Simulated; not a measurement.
**1T-HgF2 monolayer in a perpendicular field**

Aim: how the 1T-HgF2 monolayer screens a field along its normal, and what the field does to its bands. A positive field points along +c.

Calculated with an electronic-structure code; plane-wave DFT, PBE-D3(BJ), built-in PAW, in the first sound run; inputs show where later runs differ.

**1. Starting point**

The cell holds 3 atoms: 2 F and 1 Hg. Cell: a = 2.568 Å, b = 2.568 Å, c = 35.393 Å, α = 90.0°, β = 90.0°, γ = 120.0°. Vacuum lies along c.

**2. Relaxation**

The starting cell is a guess, so the in-plane lattice and the atoms are relaxed first, with the slab cut off from its images along the normal.

Contents of input.yaml:

```yaml
crystal:
  lattice:
    - [2.568164, 0.0, 0.0]
    - [-1.284082, 2.2240952651, 0.0]
    - [0.0, 0.0, 35.3925758558]
  atoms:
    - { symbol: F, position: [0.6666666667, 0.3333333333, 0.4690249183] }
    - { symbol: Hg, position: [0.0, 0.0, 0.5] }
    - { symbol: F, position: [0.3333333333, 0.6666666667, 0.5309750817] }
  periodic: [true, true, false]
kpoints:
  mp_grid: { grid: [12, 12, 1] }
hamiltonian:
  xc: pbe
  dispersion: d3bj
scf:
  occupations: { method: fermi_dirac, width: 0.05 }
  convergence: { dr2_threshold: 1.0e-09 }
relax:
  f_tol: 0.004
  max_steps: 90
  cell: {}
output:
  write_potential: true
  write_density: true
  volumetric_format: npy
```

Command:

```sh
$ dft run input.yaml --threads 2 --pin off --max-ram 3072MiB --backend cpu --events-out ev --progress --plain --runs-dir out
```

Planned after this: atoms held, field 0, start network; atoms held, field 0.05 V/Å; atoms held, field -0.05 V/Å; single point, field 0.1 V/Å; single point, field 0.2 V/Å; single point, field 0.3 V/Å; response, atoms held; same geometry, cutoff 420 eV, functional LDA; same geometry, cutoff 420 eV, functional LDA (run 2); response at this level; same geometry, cutoff 420 eV, functional PBE; same geometry, cutoff 420 eV, functional PBE (run 2); same geometry, cutoff 500 eV, functional r2SCAN; same geometry, cutoff 500 eV, functional r2SCAN (run 2); same geometry, cutoff 420 eV, functional HSE06; same geometry, cutoff 420 eV, functional HSE06 (run 2); side by side; the same run with other settings: scf.n_extra_bands = 1; the same run with other settings. Settings of the main run: cutoff 420 eV, 18×18×1 k-mesh, smearing width 0.05 eV, 1 layers, stack 1T-HgF2 monolayer, PAW set soft 2.

Before running: what should come out for the gap without field; equivalent conductor thickness, atoms held; and equivalent conductor thickness, PBE?

The induced dipole equals that of a perfect conductor 2.51 Å thick, while the outer atoms lie 2.03 Å apart; an out-of-plane ε follows only once a thickness t is chosen, by 1 − 1/ε = 2.51 Å / t. The gap stays within 0.01 eV of 1.86 eV over the fields run, up to 0.3 V/Å in size. Semilocal functionals give gaps that are too small, and excitons are not included.

```
gap without field                          : 1.86 eV
ionisation energy, upper face              : 8.18 eV
electron affinity, upper face              : 6.32 eV
equivalent conductor thickness, atoms held : 2.51 Å
equivalent conductor thickness, LDA        : 2.52 Å
equivalent conductor thickness, PBE        : 2.51 Å
equivalent conductor thickness, r2SCAN     : 2.43 Å
equivalent conductor thickness, HSE06      : 2.35 Å
```

Spin-orbit coupling is left out, which matters for the bands of elements this heavy.

Measured cost of this study's runs, whether or not they are used above (HgF2, 3 atoms), all on 2 threads of Intel Xeon Platinum 8375C at 2.90GHz (Ice Lake), shared host:

| run | level | k-mesh | cutoff | runs | wall time |
| --- | --- | --- | --- | --- | --- |
| cell relaxation | PBE-D3(BJ) | 12×12×1 | 420 eV | 1 | 1.7 min |
| SCF, bands and DOS | PBE-D3(BJ) | 18×18×1 | 420 eV | 2 | 19 to 21 s each |
| SCF and bands | PBE-D3(BJ) | 18×18×1 | 420 eV | 4 | 11 to 15 s each |
| SCF | LDA | 12×12×1 | 420 eV | 2 | 4.6 to 5.3 s each |
| SCF | PBE | 12×12×1 | 420 eV | 2 | 4.5 to 5.4 s each |
| SCF | r2SCAN | 12×12×1 | 500 eV | 2 | 16 to 19 s each |
| SCF | HSE06 | 12×12×1 | 420 eV | 2 | 4.1 to 5.8 min each |
| SCF and bands (altered settings) | PBE-D3(BJ) | 18×18×1 | 420 eV | 1 | 8.6 s |
| SCF and bands (altered settings) | PBE-D3(BJ) | 6×6×1 | 420 eV | 1 | 4.9 s |

[Logs are printed without paths, hosts, clocks, repeated set-up lines and the standing remarks that a program may print on its own settings, such as how far it seeks lower states.]

[Hosts, paths, dates, database ids (printed as entryN), source tags and the programs' standing remarks are cut or masked in the printed files.]

[Maps of the electrostatic potential energy from the program leave out the sawtooth potential of an applied field or a dipole correction, so their vacuum need not be flat; planar profiles and work functions include it.]
